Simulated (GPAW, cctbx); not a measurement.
# CdRuBr6: deformation density and structure factors from DFT

Aim: compute the bonding part of the density of CdRuBr6, find which reflections carry it, and see how it biases an ordinary refinement.

The cell comes from substitution in a known structure type and wasn't matched to any measured phase. All numbers below are calculated.

**1. Relax the structure**

The density hangs on the geometry, so cell and atoms are relaxed first, with the symmetry held. The cutoff is set higher than for the density because stress converges slowly with plane waves.

Settings: GPAW 26.7.0, PBE, 570 eV, 3×3×3 k-points, Fermi–Dirac width 0.05 eV, BFGS to 0.03 eV/Å.

```text
cell
1.0
    -3.480500000    6.028402836    0.000000000
    -6.961000000    0.000000000    0.000000000
    -3.480500000    2.009467612    6.502666667
Cd Ru Br
1 1 6
Direct
0.500000000 0.500000000 0.500000000
0.000000000 0.000000000 0.000000000
0.930000003 0.223800000 0.239799997
0.776200000 0.393600000 0.760200003
0.393600000 0.069999997 0.760200003
0.069999997 0.776200000 0.760200003
0.606400000 0.930000003 0.239799997
0.223800000 0.606400000 0.239799997
```

```console
$ OMP_NUM_THREADS=1 mpirun -n 4 gpaw python run.py > gpaw.log
```

```text
BFGS:    0      -22.284970        1.361887
BFGS:    1      -22.390920        1.305102
BFGS:    2      -22.876646        0.735289
BFGS:    3      -22.907760        0.520215
...
BFGS:   14      -23.276187        0.057035
BFGS:   15      -23.277914        0.046834
BFGS:   16      -23.279183        0.027192
cell  6.6076 6.6076 7.0075  61.87 61.87 60.00
volume 222.258 A^3, largest force 0.022 eV/A, largest stress 0.06 GPa
```

The cell moved far, while the k-mesh and basis were chosen for the start, so the final shape may be somewhat biased.

After 16 steps the volume has changed by -18.5 % and the energy by -0.994 eV; the largest stress left is 0.06 GPa. It took 4.8 min on 4 cores of Arm Neoverse V1 (shared host), peak memory 1.4 GiB.

Relaxed structure: R-3 (no. 148), a = 6.6076 Å, b = 6.6076 Å, c = 17.6343 Å, α = 90.00°, β = 90.00°, γ = 120.00°.

| atom | mult. | x | y | z |
| --- | --- | --- | --- | --- |
| Cd1 | 3 | 1/3 | 2/3 | 1/6 |
| Ru1 | 3 | 0 | 0 | 0 |
| Br1 | 18 | 0.6988 | 0.0221 | 0.0796 |

**2. The all-electron density**

X-rays see the whole electron density, so the PAW density is rebuilt with its core regions. Subtracting spherical free atoms from the same code cancels the cores and leaves the deformation density Δρ, the part due to bonding.

Settings: PBE, 450 eV, 4×4×4 k-points, Fermi–Dirac width 0.05 eV; primitive cell of 8 atoms.

```console
$ OMP_NUM_THREADS=1 mpirun -n 4 gpaw python run.py > gpaw.log
```

```text
|iter:   1|       0s |  -25.225902 | -0.26 |       |
|iter:   2|       3s |  -24.318003 | -1.87 | -1.17 |
|iter:   3|       5s |  -23.287375 | -1.57 | -1.27 |
...
|iter:   8|      17s |  -23.137476c| -5.52 | -3.27 |
|iter:   9|      20s |  -23.137476c| -6.35 | -3.86 |
|iter:  10|      22s |  -23.137476c| -7.47c| -4.34c|
```

```text
grid (70, 70, 70)  electrons 302.000  moved by bonding 1.411 e
deformation density beyond 0.5 A of the nuclei: max 0.416, min -0.814 e/A^3
atom        x       y       z   Voronoi charge  moment
Cd1    0.5000  0.5000  0.5000      0.410       0.00
Ru2    0.0000  0.0000  0.0000      0.179       0.00
Br3    0.9425  0.2216  0.2387     -0.098       0.00
Br4    0.7784  0.4028  0.7613     -0.098       0.00
Br5    0.4028  0.0575  0.7613     -0.098       0.00
Br6    0.0575  0.7784  0.7613     -0.098       0.00
Br7    0.5972  0.9425  0.2387     -0.098       0.00
Br8    0.2216  0.5972  0.2387     -0.098       0.00
mean inner potential of superposed free atoms 13.110 V
total magnetic moment 0.000 muB
```

Deformation density in a plane through the shortest contact of the Ru atom at the origin, in 0.01 e/Å³ (clipped at ±99); x from -1.6 to 4.1 Å, y from 2.4 down to -2.4 Å:

```text
  0   1   3   .   .   .   0   2   1   0   0   0   1   1   1   0
 -1  -1  -2  -5  -6  -5  -1   0   0   0   0   0   0   0   0   0
  0  -1   0   3   6   6   3   1   0   0   0   0   0   0   0   0
  0   0   2   4   4   4   3   1   0   0   0   1   1   0   0   0
  2   2   0  -5 -30 -16  -1   1   2   0   1   5   3   0  -1   0
  5   5  -8   0   .  -1  -6   0   6  -1  -2   .   2  -3  -2  -1
  6   5 -27 -78   .   . -55  -4   9  -2   .   .  -1  -5  -2  -1
  4   4  -6   5   .  -1  -9   0   7   0  -3   .  -1  -2  -1  -1
  2   2   0  -6 -31 -13  -1   1   3   1   0   2   2   1   0  -1
  0   0   2   4   4   4   2   1   0   0   0   1   1   1   0  -1
  0   0   2   5   6   4   1   0  -1   0   0   0   0   0   0   0
  0   0   0  -3  -6  -6  -3  -1  -1   0   0   0   0   0   0   0
  0   1   1  -2   .   .   3   1   0   0   0   0   0   0   0   1
```

Atoms in or within 0.15 Å of the plane: Ru (0.0, 0.0), Br (2.5, 0.0) Å. Dots mark points within about 0.45 Å of a nucleus; large values next to them are atomic features.

Br gains most (-0.10 e) and Cd loses most (+0.41 e), as electronegativity suggests. Such charges fall far short of formal ones, since overlapping free atoms already put density on their neighbours. Along the shortest contact from the Ru atom at the map's origin, Ru–Br at 2.50 Å, Δρ is +0.06 e/Å³ at the midpoint and highest, +0.09, 1.44 Å from Ru (points within 0.5 Å of a nucleus left out): a modest build-up. At the midpoints of other shortest contacts it is +0.03 (Cd–Br, 2.83 Å) e/Å³. Point values carry grid noise of about 0.01 e/Å³. The run needed 10 iterations, 33 s.

**3. From the density to structure factors**

The Fourier components of Δρ, added to those of the free atoms, give the static X-ray structure factors; the Mott–Bethe relation turns them into the Fourier components V of the potential that fast electrons feel.

```text
static structure factors of the conventional cell: F in electrons, V (Mott-Bethe) in volts
   h  k  l      d  |F| table  |F| free   |F| DFT   change   |V| free  |V| DFT  change %
   0  0  3  5.8781    30.116    29.987    30.572    0.585     0.633    0.494    -22.0
   0  1 -1  5.4429    45.735    45.591    46.103    0.512     0.835    0.731    -12.5
   0  1  2  4.8001   248.338   248.429   247.538   -0.891     3.163    3.304      4.5
   0  1 -4  3.4923   256.263   256.176   255.142   -1.034     3.033    3.120      2.9
   1  1  0  3.3038    23.003    23.235    24.364    1.128     0.477    0.393    -17.7
   0  1  5  3.0024    64.332    64.472    64.783    0.311     0.638    0.619     -3.0
   0  0  6  2.9390   286.422   286.947   288.270    1.323     3.606    3.527     -2.2
   1  1  3  2.8801   406.012   406.180   406.680    0.500     4.945    4.916     -0.6
   1  1 -3  2.8801   465.344   465.723   466.604    0.882     5.388    5.338     -0.9
   0  2  1  2.8242   118.010   118.165   118.688    0.523     1.262    1.234     -2.3
   0  2 -2  2.7215   254.321   254.081   253.440   -0.641     2.778    2.811      1.2
   0  2  4  2.4000   179.303   178.980   179.276    0.296     1.824    1.812     -0.6
   0  1 -7  2.3056    57.176    57.182    57.372    0.190     0.519    0.512     -1.3
   0  2 -5  2.2220    90.659    90.763    90.593   -0.170     1.054    1.060      0.5
```

The largest X-ray change is +1.32 e on 006, 0.5 % of |F|. For electrons V goes as (Z − F)/g², so a change of F counts against Z − F, which is small at low angle and wherever the atoms' terms cancel: |V| of 003 moves by -22.0 % (0.63 to 0.49 V) against +2.0 % in |F|. The tabulated Hartree–Fock atoms differ from the free DFT atoms by up to 0.52 e, so the choice of reference atom matters too.

**4. Which functional?**

The same geometry is run with other functionals, to see whether the bonding signal is larger than the spread between approximations. Free atoms are LDA for LDA and PBE otherwise. Any other changed setting is in the row's label.

```csv
run,ΔF 006 (e),ΔF 110 (e),ΔF 0 1 -4 (e),q(Br) (e),moved (e),time
PBE,+1.323,+1.128,-1.034,-0.098,1.411,33 s
LDA,+1.024,+0.975,-1.057,-0.090,1.306,31 s
revPBE,+1.437,+1.190,-1.007,-0.102,1.501,35 s
```

At the base's settings ΔF(006) spans +1.024 to +1.437 e, a spread of 31 % of the PBE value; over the three listed reflections the spread is at most 31 %, so the sign holds and the size hangs on the functional. Times are from shared hosts.

**5. Refining ordinary atoms against data with bonding**

Routine crystallography fits spherical atoms. To see the bias, intensities are simulated from tabulated atoms plus the DFT change ΔF, so that bonding alone can misfit (10208 reflections of the full sphere, merged to the counts below, to 0.45 Å, 1 % proportional noise plus counting noise, assumed isotropic U as listed, Δρ smeared by the mean U) and refined with cctbx over different ranges.

| range | data | R1 | GooF | U Cd1 (true 0.0053) | U Ru1 (true 0.0055) | U Br1 (true 0.006) | largest shift (Å) | Δρ max, min (e/Å³) |
| --- | --- | --- | --- | --- | --- | --- | --- | --- |
| all data | 1710 | 0.0062 | 0.99 | 0.0053 | 0.0055 | 0.0060 | 0.0001 | 0.38, -0.53 |
| low resolution, d > 0.84 | 268 | 0.0042 | 1.13 | 0.0053 | 0.0055 | 0.0060 | 0.0002 | 0.16, -0.22 |
| high order, d < 0.75 | 1334 | 0.0072 | 0.96 | 0.0053 | 0.0055 | 0.0060 | 0.0001 | 0.34, -0.38 |
| occupancies free, d > 0.7 | 459 | 0.0045 | 1.07 | 0.0054 | 0.0054 | 0.0060 | 0.0001 | 0.20, -0.29 |

With all data GooF is 0.99, so at this noise the bonding hardly shows; the top residual peak, near noise level, lies 1.59 Å from Cd and 2.38 Å from Br. No U is off by more than 3 s.u. at low resolution. With Cd1 held at 1 and the scale free, the other occupancies refine to Ru1 0.997(0.001) and Br1 0.998(0.001), on sites that are all full: they absorb part of the misfit, and only ratios to the fixed site mean anything.

**6. Answer**

Bonding moves 1.41 e in the primitive cell of CdRuBr6 and changes the structure factors of the conventional cell in the table above by at most 1.32 e (006, 0.5 %), and among reflections above 2 % of the strongest by up to 4.9 % (110). The shortest bond, Ru–Br, has Δρ = +0.06 e/Å³ at its midpoint. At the base's settings ΔF(006) spans +1.024 to +1.437 e, a spread of 31 % of the PBE value; over the three listed reflections the spread is at most 31 %, so the sign holds and the size hangs on the functional. With all data GooF is 0.99, so at this noise the bonding hardly shows. Limits: static density, frozen cores, no spin–orbit coupling.

[Outputs are excerpts: Python notices, other lines and further rows are left out; steps that failed or that the build refused (PBEsol, TPSS) are not shown.]

[Logs are printed without paths, hosts, clocks, repeated set-up lines and the standing remarks that a program may print on its own settings, such as how far it seeks lower states.]
